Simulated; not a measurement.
**Alpha-In2S3 ferroelectric layer monolayer in a perpendicular field**

What dipole does a perpendicular field induce in the alpha-In2S3 ferroelectric layer monolayer, and does the gap follow? A positive field points along +c.

Program: an electronic-structure code. Level of theory: plane-wave DFT, LDA, built-in PAW (set soft_1); PAW set soft_1, in the first sound run; inputs show where later runs differ. Results are calculated unless marked as measured.

### 1. Starting point

The cell holds 5 atoms: 3 S and 2 In. Cell: a = 3.940 Å, b = 3.940 Å, c = 44.225 Å, α = 90.0°, β = 90.0°, γ = 120.0°. Vacuum lies along c.

### 2. Relaxation

The starting cell is a guess, so the in-plane lattice and the atoms are relaxed first, with the slab cut off from its images along the normal.

File input.yaml:

```yaml
crystal:
  lattice:
    - [3.94, 0.0, 0.0]
    - [-1.97, 3.4121400909, 0.0]
    - [0.0, 0.0, 44.2250659216]
  atoms:
    - { symbol: S, position: [0.0, 0.0, 0.4250982923] }
    - { symbol: In, position: [0.3333333333, 0.6666666667, 0.4530998919] }
    - { symbol: S, position: [0.3333333333, 0.6666666667, 0.5089505718] }
    - { symbol: In, position: [0.6666666667, 0.3333333333, 0.5466371936] }
    - { symbol: S, position: [0.0, 0.0, 0.5749017077] }
  periodic: [true, true, false]
kpoints:
  mp_grid: { grid: [12, 12, 1] }
hamiltonian:
  xc: lda
  pseudopotentials: { kind: paw, paw: { folder: soft_1 }, xc_functional: pbe }
scf:
  occupations: { method: fermi_dirac, width: 0.05 }
  convergence: { dr2_threshold: 1.0e-09 }
relax:
  f_tol: 0.004
  max_steps: 90
  cell: {}
output:
  write_potential: true
  write_density: true
  volumetric_format: npy
```

Launch:

```console
dft run input.yaml --threads 4 --pin off --max-ram 6144MiB --backend cpu --events-out ev --progress --plain --runs-dir out
```

Numbers of over 12 decimals in the logs are rounded to 6 here.

Log:

```text
Warning: relax.cell: scf.convergence.dr2_threshold = 1e-9 eV is looser than the 1.8090195166e-10 eV advised for a relaxation that steers and ends on the stress (1e-10 eV for each atom of the cell: 5, times the square of relax.cell.stress_2d_tol = 0.05 N/m over 16.6 Å (the atoms' height at the walk's start and 5 Å past either face), 3.008e-2 GPa, over a crystal's default 0.05). What an SCF threshold leaves in a stress goes as its square root, and in the free energy as the threshold itself, and one threshold admits the most on a small cell: [figures from the program's tests cut] Set scf.convergence.dr2_threshold to 1.8090195166e-10 eV or tighter. [rest of the remark cut]
Engine: dft, aarch64-unknown-linux-gnu
Pseudopotentials: kind: paw
Pseudopotential: S, paw, valence charge 6, recommended cutoff 420 eV (normal), soft_1/S.paw
Pseudopotential: In, paw, valence charge 13, recommended cutoff 420 eV (normal), soft_1/In.paw
Functional definition: SPW92
  exchange = slater_x
  correlation = pw_c
Crystal: 5 atoms, lattice volume = 594.554 Å³
Basis set: ecut = 420 eV, 11739 PW (Γ)
Bands: 27, of which v1, the nominal top of the filled ones, is band 22 counted from 1 (21 counted from 0)
Symmetry: 6 space group operations
Space group: P3m1 (ITA 156), of the structure as read, at distance tolerance 8.4e-5 Å
k-points: 19 of 144 (time reversal used)
Non-local potential: S, projectors of the file, l = 0: 2, l = 1: 2, l = 2: 1
Non-local potential: In, projectors of the file, l = 0: 2, l = 1: 2, l = 2: 2, l = 3: 1
PAW form: soft (Blöchl's): semilocal exchange-correlation on the pseudo side does not see the compensation charge
PAW frozen core: S, regenerated for the run's functional, and the local potential with it (the file was generated under x = pbe(κ = 0.804, μ = 0.219515), c = pbe(β = 0.066725))
PAW frozen core: In, regenerated for the run's functional, and the local potential with it (the file was generated under x = pbe(κ = 0.804, μ = 0.219515), c = pbe(β = 0.066725))
PAW one-centre angular grid: S, 110 points (default); XC on 64 Gauss nodes
PAW one-centre angular grid: In, 590 points (default); XC on 64 Gauss nodes
Initial density: superposition of atomic densities (neutral atoms: chi_scale 0, normalization atom)
Initial wavefunctions: pseudopotential atomic-orbital guess
Functional: x = slater, c = lda
SCF iter   1: F=—  HF=-13526.506814 eV  |F-HF|=—  |Δ(HF+E_count)|=         —  Δρ=1.74e-2  dr2=4.34e0  ethr=3.10e-3  ⟨swp⟩=17.3  Hψ=4525  notcnv=0
preconditioner: auto → Resta (q_TF=auto, 1.768 Å⁻¹)  ε∞=1.7  [insulator: Δε(μ)=1.943 eV  Ē_g=12.352 eV  σ=0.050 eV  W_gap=1.00  n_scr=24 (ndim 8)  ℏωp=10.1 eV  f_vac=0.760  D(μ)=0.00/eV (n_scr^D=0)  ε∞_Penn≈1.7  vacuum switching on, ρ_ref=1.1e-2 e/Å³]
SCF iter   2: F=—  HF=-13525.850298 eV  |F-HF|=—  |Δ(HF+E_count)|=   6.57e-1  Δρ=1.10e-2  dr2=9.62e0  ethr=3.10e-3  ⟨swp⟩=5.1  Hψ=1319  notcnv=0  defer=17
preconditioner: auto → LDOS  [metal: Δε(μ)=0.110 eV  Ē_g=12.429 eV  σ=0.050 eV  W_gap=0.47  n_scr=24 (ndim 8)  ℏωp=10.1 eV  f_vac=0.763  D(μ)=0.99/eV (n_scr^D=6)  β→1.0]
SCF iter   3: F=—  HF=-13525.412546 eV  |F-HF|=—  |Δ(HF+E_count)|=   4.38e-1  Δρ=5.71e-3  dr2=8.87e-1  ethr=3.10e-3  ⟨swp⟩=5.1  Hψ=1140  notcnv=0
SCF iter   4: F=—  HF=-13525.382399 eV  |F-HF|=—  |Δ(HF+E_count)|=   3.01e-2  Δρ=3.71e-3  dr2=4.89e-1  ethr=2.02e-3  ⟨swp⟩=4.4  Hψ=1293  notcnv=0  defer=13
SCF iter   5: F=—  HF=-13525.299877 eV  |F-HF|=—  |Δ(HF+E_count)|=   8.25e-2  Δρ=1.23e-3  dr2=2.96e-2  ethr=1.11e-3  ⟨swp⟩=4.2  Hψ=877  notcnv=0  defer=11
SCF iter   6: F=—  HF=-13525.299310 eV  |F-HF|=—  |Δ(HF+E_count)|=   5.67e-4  Δρ=4.83e-4  dr2=3.59e-3  ethr=6.73e-5  ⟨swp⟩=3.7  Hψ=1271  notcnv=0  defer=11
SCF iter   7: F=—  HF=-13525.298455 eV  |F-HF|=—  |Δ(HF+E_count)|=   8.55e-4  Δρ=1.87e-4  dr2=3.26e-4  ethr=8.16e-6  ⟨swp⟩=3.2  Hψ=1051  notcnv=0  defer=11
SCF iter   8: F=—  HF=-13525.298414 eV  |F-HF|=—  |Δ(HF+E_count)|=   4.11e-5  Δρ=5.93e-5  dr2=5.13e-5  ethr=7.41e-7  ⟨swp⟩=3.4  Hψ=1206  notcnv=0  defer=11
SCF iter   9: F=—  HF=-13525.298412 eV  |F-HF|=—  |Δ(HF+E_count)|=   1.79e-6  Δρ=2.53e-5  dr2=2.05e-6  ethr=1.16e-7  ⟨swp⟩=2.5  Hψ=787  notcnv=0  defer=11
SCF iter  10: F=—  HF=-13525.298395 eV  |F-HF|=—  |Δ(HF+E_count)|=   1.65e-5  Δρ=5.99e-6  dr2=3.47e-7  ethr=4.66e-9  ⟨swp⟩=3.1  Hψ=1091  notcnv=0  defer=11
SCF iter  11: F=—  HF=-13525.298395 eV  |F-HF|=—  |Δ(HF+E_count)|=   1.45e-7  Δρ=2.24e-6  dr2=1.11e-7  ethr=7.89e-10  ⟨swp⟩=2.7  Hψ=1116  notcnv=0  defer=11
SCF iter  12: F=—  HF=-13525.298395 eV  |F-HF|=—  |Δ(HF+E_count)|=   4.51e-9  Δρ=7.32e-7  dr2=2.68e-9  ethr=2.53e-10  ⟨swp⟩=2.4  Hψ=809  notcnv=0  defer=11
SCF iter  13: F=—  HF=-13525.298395 eV  |F-HF|=—  |Δ(HF+E_count)|=   2.05e-9  Δρ=2.34e-7  dr2=2.32e-9  ethr=2.27e-12  ⟨swp⟩=12.2  Hψ=4677  notcnv=0
SCF iter  14: F=-13525.298395 eV  HF=-13525.298395 eV  |F-HF|=2.55e-11  |Δ(HF+E_count)|=  5.09e-11  Δρ=6.36e-8  dr2=2.71e-11  ethr=2.27e-12  ⟨swp⟩=8.4  Hψ=3562  notcnv=0
SCF 1 converged in 14 iterations: F = -13525.298395 eV  dr2 = 2.71e-11
  greatest PAW one-centre occupation: 0.986 electrons in one spin orbital (limit 2), on the In atom at site 3 (counted from 0), in its partial waves of l = 2
relax step   1: F+E_penalty+E_count = -13525.29839549 eV  Δ(F+E_penalty+E_count) = +0.000e0 eV  max|allowed force component| = 1.046e0 eV/Å  Δτ_max = 0.0000 Å  P = -5.649 N/m  Ω = 594.554 Å³  fix = [c, alpha, beta]  reactions: c -0.000 N/m  (14 SCF iters, accepted)
Crystal: 5 atoms, lattice volume = 579.681 Å³
Basis set: ecut = 420 eV, 11451 PW (Γ)
Initial density: handed on by an earlier stage of this run
Initial wavefunctions: those handed on with the density
iter 1 solved again at ethr=2.53e-4 eV; its pass at ethr=3.10e-3 eV (dr2=1.11e-1 eV) is discarded
SCF iter   1: F=—  HF=-13525.592039 eV  |F-HF|=—  |Δ(HF+E_count)|=         —  Δρ=3.37e-3  dr2=1.15e-1  ethr=2.53e-4  ⟨swp⟩=2.9  Hψ=4546  notcnv=0
preconditioner: auto → Resta (q_TF=auto, 1.775 Å⁻¹)  ε∞=1.6  [insulator: Δε(μ)=1.122 eV  Ē_g=12.998 eV  σ=0.050 eV  W_gap=1.00  n_scr=24 (ndim 8)  ℏωp=10.2 eV  f_vac=0.773  D(μ)=0.00/eV (n_scr^D=0)  ε∞_Penn≈1.6  vacuum switching on, ρ_ref=1.2e-2 e/Å³]
SCF iter   2: F=—  HF=-13525.595338 eV  |F-HF|=—  |Δ(HF+E_count)|=   3.30e-3  Δρ=2.13e-3  dr2=2.68e-1  ethr=2.53e-4  ⟨swp⟩=5.9  Hψ=1454  notcnv=0  defer=5  recentre
SCF iter   3: F=—  HF=-13525.576405 eV  |F-HF|=—  |Δ(HF+E_count)|=   1.89e-2  Δρ=1.99e-3  dr2=5.10e-2  ethr=2.53e-4  ⟨swp⟩=5.3  Hψ=1110  notcnv=0  defer=11
[...]
SCF iter  10: F=-13525.602922 eV  HF=-13525.602922 eV  |F-HF|=1.46e-10  |Δ(HF+E_count)|=  2.15e-10  Δρ=1.75e-7  dr2=2.83e-10  ethr=2.27e-12  ⟨swp⟩=12.5  Hψ=4538  notcnv=0
SCF 3 converged in 10 iterations: F = -13525.602922 eV  dr2 = 2.83e-10
relax step   3: F+E_penalty+E_count = -13525.60292221 eV  Δ(F+E_penalty+E_count) = -3.442e-2 eV  max|allowed force component| = 1.731e-1 eV/Å  Δτ_max = 0.0236 Å  P = -0.152 N/m  Ω = 564.362 Å³  energy of the carried Pulay correction = +1.037e-3 eV  fix = [c, alpha, beta]  reactions: c -0.000 N/m  (10 SCF iters, accepted)
[...]
relax step   4: F+E_penalty+E_count = -13525.60658297 eV  Δ(F+E_penalty+E_count) = -3.661e-3 eV  max|allowed force component| = 3.314e-2 eV/Å  Δτ_max = 0.0269 Å  P = -0.018 N/m  Ω = 560.120 Å³  energy of the carried Pulay correction = +1.187e-3 eV  fix = [c, alpha, beta]  reactions: c -0.000 N/m  (9 SCF iters, accepted)
[...]
relax step   5: F+E_penalty+E_count = -13525.60664966 eV  Δ(F+E_penalty+E_count) = -6.670e-5 eV  max|allowed force component| = 4.261e-2 eV/Å  Δτ_max = 0.0070 Å  P = +0.022 N/m  Ω = 559.715 Å³  energy of the carried Pulay correction = +1.201e-3 eV  fix = [c, alpha, beta]  reactions: c +0.000 N/m  (8 SCF iters, accepted)
[...]
relax step   6: F+E_penalty+E_count = -13525.60673210 eV  Δ(F+E_penalty+E_count) = -8.243e-5 eV  max|allowed force component| = 1.178e-2 eV/Å  Δτ_max = 0.0028 Å  P = +0.015 N/m  Ω = 559.605 Å³  energy of the carried Pulay correction = +1.205e-3 eV  fix = [c, alpha, beta]  reactions: c +0.000 N/m  (8 SCF iters, accepted)
[...]
relax step   7: F+E_penalty+E_count = -13525.60673452 eV  Δ(F+E_penalty+E_count) = -2.426e-6 eV  max|allowed force component| = 9.510e-4 eV/Å  Δτ_max = 0.0006 Å  P = +0.002 N/m  Ω = 559.710 Å³  energy of the carried Pulay correction = +1.201e-3 eV  fix = [c, alpha, beta]  reactions: c +0.000 N/m  (7 SCF iters, accepted)
Initial wavefunctions: pseudopotential atomic-orbital guess (no wavefunctions were taken with the density)
iter 1 solved again at ethr=2.01e-6 eV; its pass at ethr=3.10e-3 eV (dr2=8.86e-4 eV) is discarded
SCF iter   1: F=—  HF=-13525.605648 eV  |F-HF|=—  |Δ(HF+E_count)|=         —  Δρ=3.30e-5  dr2=1.24e-6  ethr=2.01e-6  ⟨swp⟩=4.4  Hψ=6819  notcnv=0
eigensolver tolerance schedule: the retry pair's looser diagonalisation over-reported the residual by 714.65 of it (diagonalisation noise at 0.87 of the residual, at the tolerance the schedule requests for it); recorded, not acted on — ethr = c·dr2/N_el stays at c = 1.0e-1
preconditioner: auto → Resta (q_TF=auto, 1.786 Å⁻¹)  ε∞=1.6  [insulator: Δε(μ)=1.142 eV  Ē_g=13.074 eV  σ=0.050 eV  W_gap=1.00  n_scr=24 (ndim 8)  ℏωp=10.4 eV  f_vac=0.772  D(μ)=0.00/eV (n_scr^D=0)  ε∞_Penn≈1.6  vacuum switching on, ρ_ref=1.2e-2 e/Å³]
SCF iter   2: F=—  HF=-13525.605629 eV  |F-HF|=—  |Δ(HF+E_count)|=   1.90e-5  Δρ=1.67e-5  dr2=1.28e-6  ethr=2.81e-9  ⟨swp⟩=4.9  Hψ=1675  notcnv=0
SCF iter   3: F=—  HF=-13525.605630 eV  |F-HF|=—  |Δ(HF+E_count)|=   1.37e-7  Δρ=9.81e-6  dr2=1.98e-6  ethr=2.81e-9  ⟨swp⟩=3.1  Hψ=901  notcnv=0
SCF iter   4: F=—  HF=-13525.605629 eV  |F-HF|=—  |Δ(HF+E_count)|=   1.34e-7  Δρ=4.82e-6  dr2=4.01e-7  ethr=2.81e-9  ⟨swp⟩=2.7  Hψ=636  notcnv=0
SCF iter   5: F=—  HF=-13525.605629 eV  |F-HF|=—  |Δ(HF+E_count)|=   3.14e-8  Δρ=2.12e-6  dr2=7.90e-9  ethr=9.11e-10  ⟨swp⟩=2.2  Hψ=699  notcnv=0
SCF iter   6: F=—  HF=-13525.605629 eV  |F-HF|=—  |Δ(HF+E_count)|=  5.49e-10  Δρ=7.68e-7  dr2=1.54e-9  ethr=1.80e-11  ⟨swp⟩=3.5  Hψ=1209  notcnv=0
SCF iter   7: F=-13525.605629 eV  HF=-13525.605629 eV  |F-HF|=6.55e-11  |Δ(HF+E_count)|=  2.55e-11  Δρ=1.43e-7  dr2=5.31e-11  ethr=2.27e-12  ⟨swp⟩=16.9  Hψ=4790  notcnv=0
SCF 8 converged in 7 iterations: F = -13525.605629 eV  dr2 = 5.31e-11
relax step   8: F+E_penalty+E_count = -13525.60562934 eV  Δ(F+E_penalty+E_count) = +1.105e-3 eV  max|allowed force component| = 9.151e-4 eV/Å  Δτ_max = 0.0000 Å  P = -0.002 N/m  Ω = 559.710 Å³  fix = [c, alpha, beta]  reactions: c -0.000 N/m  stress off target by 2.38e-3 N/m on what of the cell is left free  SCF on the basis re-selected at this cell (its energy is not comparable with the rows above)  (7 SCF iters)
basis re-selected at this cell: Δ(F+E_penalty+E_count) = +1.105e-3 eV, ΔP = -0.004 N/m vs the last step (what re-selecting the basis moved, of the pressure what is left beyond the Pulay correction that the steps carried, after the strain that the cell walked since its last selection, with what the two solves' SCF thresholds leave and, on support functions, any second-order correction that the steps lacked; it is no m [...]
WARN: The output density's exchange-correlation potential varies sharply where the density is thin. Do not read a vacuum level from v_tot or v_xc, or from such a field of the output density. On a cell that repeats whose density bears no net charge and no dipole along the vacuum's axis use v_es (v_loc + v_h of the components); under efield.dipole_correction with no amplitude use v_es + v_field, which holds any externa [...]
SCF converged after 7 iterations
Free energy (F): -13525.605629 eV
Harris-Foulkes:  -13525.605629 eV  (|F-HF|=6.55e-11)
Internal energy: -13525.605629 eV  (E = F + TS)
E sigma→0 (E₀):  -13525.605629 eV
Entropy (-TS):   -0.000001 eV (-0.000 meV/atom)
Fermi energy:    -5.766503 eV
--- Per-component energies (eV) ---
  E_band       = -678.635615
  E_kinetic    = 758.452160
  E_local      = -119134.289575  (includes V_loc(G=0)·N_el)
  E_nonlocal   = 769.275248
  E_hartree    = 58974.258561
  E_xc         = -546.616319
  E_vxc        = -427.612285  (∫ρ·V_xc dr)
  E_paw        = -9872.926676  (= ΣΔE_a)
  E_vpaw       = -592.978863  (= ΣTr[D̂ρ^β])
  E_aug_tail   = 0.000170  (compensation charges beyond the density's cutoff)
  E_ewald      = 55525.212140
  E_core_change = 1.028662  (= ΣΔE_core)
  E_smearing   = -0.000001  (= −TS)
  E_closure    = 0.000000  (closes the sum)
  Σ components = -13525.605629   (vs F -13525.605629, Δ=0.00e0)
--- Forces (eV/Å), atoms counted from 1 ---
  atom   1  S      0.00000000    -0.00000000    -0.00023656
  atom   2  In    -0.00000000     0.00000000     0.00091762
  atom   3  S      0.00000000    -0.00000000    -0.00059443
  atom   4  In     0.00000000     0.00000000    -0.00019695
  atom   5  S     -0.00000000     0.00000000     0.00012301
  max |Σ_I F_I| component: 1.27e-5 eV/Å
--- 2D stress c σ (N/m, compression-positive) ---
       -0.002379       0.000000      -0.000000
        0.000000      -0.002379      -0.000000
       -0.000000      -0.000000      -0.000000
  P = ½ c Tr σ = -0.0024 N/m
--- Band table (eV; the first three rows and the last of 19) ---
  k-point 0: bands = [... 18 lower, -6.8899, -6.8899, -6.4476, -6.4476, -5.2656, -3.6369, -2.3396, -1.2740, ... 1 higher]
  k-point 1: bands = [... 18 lower, -7.1120, -7.0392, -6.7065, -6.4172, -4.9301, -3.3257, -2.0282, -1.5957, ... 1 higher]
  k-point 2: bands = [... 18 lower, -7.4497, -7.3574, -7.0006, -6.4076, -4.3749, -2.9867, -2.2243, -1.3833, ... 1 higher]
  k-point 18: bands = [... 18 lower, -8.7882, -8.6435, -7.9097, -6.6799, -3.6674, -3.3390, -1.9788, -1.2002, ... 1 higher]
  the weakly bound empty levels are not read free of the cell's end (no_gap_told)
--- Relaxed structure (7 steps of the walk, 7 accepted, 1 SCFs on fresh bases) ---
  F+E_penalty+E_count = -13525.60562934 eV   max|allowed force component| = 9.151e-4 eV/Å   (the final SCF, on the basis selected at the relaxed cell)
  cell:  # Å, volume = 559.7099 Å³
    - [3.822803, 0, 0]
    - [-1.911402, 3.310645, 0]
    - [0, 0, 44.2250659216]
  atoms:
    - { symbol: S, position: [-9.851517631213108e-18, -3.330669073907782e-17, 0.429072] }
    - { symbol: In, position: [0.333333, 0.666667, 0.454976] }
    - { symbol: S, position: [0.333333, 0.666667, 0.508547] }
    - { symbol: In, position: [0.666667, 0.333333, 0.544440] }
    - { symbol: S, position: [-1.8852483961033306e-17, -3.330669073907782e-17, 0.571652] }
```

The job ended after 66 s (4 threads of Arm Neoverse V1, shared host; peak memory 0.83 GiB).

Step by step:

```
step  energy less that of the first step (eV)  largest force component (eV/Å)  volume (Å³)
   1                                   0.0000                          1.0464       594.55
   2                                  -0.2701                          0.4271       579.68
   3                                  -0.3045                          0.1731       564.36
   4                                  -0.3082                          0.0331       560.12
   5                                  -0.3083                          0.0426       559.72
   6                                  -0.3083                          0.0118       559.61
   7                                  -0.3083                          0.0010       559.71
  8*                                  -0.3072                          0.0009       559.71
```

Relaxation steps marked * repeat the geometry before them on a plane-wave basis chosen anew for their cell, so energy and pressure can jump there.

The run keeps the 6 symmetry operations that it works with, so distortions that break them were not tested.

```
cell as run  before  after  change
      a (Å)   3.940  3.823  -3.0 %
      b (Å)   3.940  3.823  -3.0 %
```

The atoms that moved most (Å, along periodic axes as changes of fractional coordinates times the final cell, across vacuum about the mean position):

```
atom     dx     dy      dz  length
  S1  0.000  0.000   0.176   0.176
  S5  0.000  0.000  -0.144   0.144
 In4  0.000  0.000  -0.097   0.097
 In2  0.000  0.000   0.083   0.083
  S3  0.000  0.000  -0.018   0.018
```

Final coordinates:

```xyz
5
Lattice="3.8228 0.0000 0.0000 -1.9114 3.3106 0.0000 0.0000 0.0000 44.2251" Properties=species:S:1:pos:R:3
S     0.0000    0.0000   18.9757
In    0.0000    2.2071   20.1214
S     0.0000    2.2071   22.4905
In    1.9114    1.1035   24.0779
S     0.0000    0.0000   25.2814
```

The lattice constant a goes from 3.940 to 3.823 Å.

(Part 1 of 4 ends here.)

[Logs are printed without paths, hosts, clocks, repeated set-up lines and the standing remarks that a program may print on its own settings, such as how far it seeks lower states.]

[Hosts, paths, dates, database ids (printed as entryN), source tags and the programs' standing remarks are cut or masked in the printed files.]

[Maps of the electrostatic potential energy from the program leave out the sawtooth potential of an applied field or a dipole correction, so their vacuum need not be flat; planar profiles and work functions include it.]
